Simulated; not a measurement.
## PbO (model cell, started as layered BN type), mode at Γ of 127.7i cm⁻¹, pattern of space group no. 186: energy from the parent against largest atomic shift, fitted and tested on a withheld row

System: PbO (model cell, started as layered BN type), mode at Γ of 127.7i cm⁻¹, pattern of space group no. 186, 2 Pb and 2 O in the cell. Cell as run: a = 4.239, b = 4.239, c = 5.243 Å, angles 90.0, 90.0, 120.0°, 4 atoms. From the study “What PbO (model cell, started as layered BN type) distorts into”.

Method: DFT PBEsol, scalar-relativistic, plane waves, PAW. Settings shared by all rows: cutoff 420 eV. Each path keeps the symmetry of its pattern, so a lower phase may lie along a pattern not tried. Spin-orbit coupling is left out, which can matter for the heavy elements here. The starting cell was built on a prototype and not taken from a measurement, so the phase need not exist.

The table, with one value held back:

```csv
largest atomic shift (Å),energy from the parent (meV/atom)
0,0.00
0.04,-0.41
0.08,-1.56
0.14,-4.22
0.22,-7.36
0.32,-3.32
0.45,?
```

Q: Fit the rows given and predict the energy from the parent at largest atomic shift = 0.45 Å.

**Law.** Measured from the parent, where it is zero, the energy is expanded in even powers of the amplitude, as for a mode whose two signs are alike. In symbols, E = c2 u² + c4 u⁴ + c6 u⁶, with energy from the parent in meV/atom.

**Fit.** Least squares on 5 rows gives c2 = -258.033, c4 = 2176.9 and c6 = 257.22.

```csv
largest atomic shift (Å),computed,fit,computed − fit
0.04,-0.41,-0.407,-0.003
0.08,-1.56,-1.562,0.002
0.14,-4.22,-4.219,-0.001
0.22,-7.36,-7.360,0.000
0.32,-3.32,-3.320,0.000
```

The quadratic term is negative, so the parent is unstable along this mode; the fit's minimum lies at u = 0.242 Å, 7.59 meV/atom down.

**Prediction.** At largest atomic shift = 0.45 Å the law predicts 39.151 meV/atom. The computed value is 40.28 meV/atom, 1.129 above the prediction (2.9 % of it). The row lies beyond the fitted rows, so this is an extrapolation. The miss is 710 times the rms residual of the fit, 0.002.

So the prediction fails: the law follows the fitted rows but not this one.

Measured cost of this study's runs, whether or not they are used above (PBEsol, PbO, 4 atoms, cutoff 420 eV):

| run | k-mesh | hardware | runs | wall time |
| --- | --- | --- | --- | --- |
| SCF | 6×6×4 | 4 threads of Arm Neoverse N1, shared host | 1 | 3.9 s |
| cell relaxation | 9×9×4 | 4 threads of Arm Neoverse N1, overloaded host | 2 | 24 to 58 s each |
| cell relaxation | 10×10×4 | 4 threads of Arm Neoverse N1, overloaded host | 2 | 18 s to 2.4 min each |
| DFPT phonons and Raman tensors | 10×10×4 | 4 threads of Arm Neoverse N1, shared host | 1 | 33 min |
| SCF | 10×10×4 | 4 threads of Arm Neoverse N1, shared host | 15 | 2.8 to 9 s each |
| DFPT phonons and Raman tensors | 9×9×4 | 4 threads of Arm Neoverse N1, shared host | 1 | 19 min |

[Logs are printed without paths, hosts, clocks, repeated set-up lines and the standing remarks that a program may print on its own settings, such as how far it seeks lower states.]

[Hosts, paths, dates, database ids (printed as entryN), source tags and the programs' standing remarks are cut or masked in the printed files.]
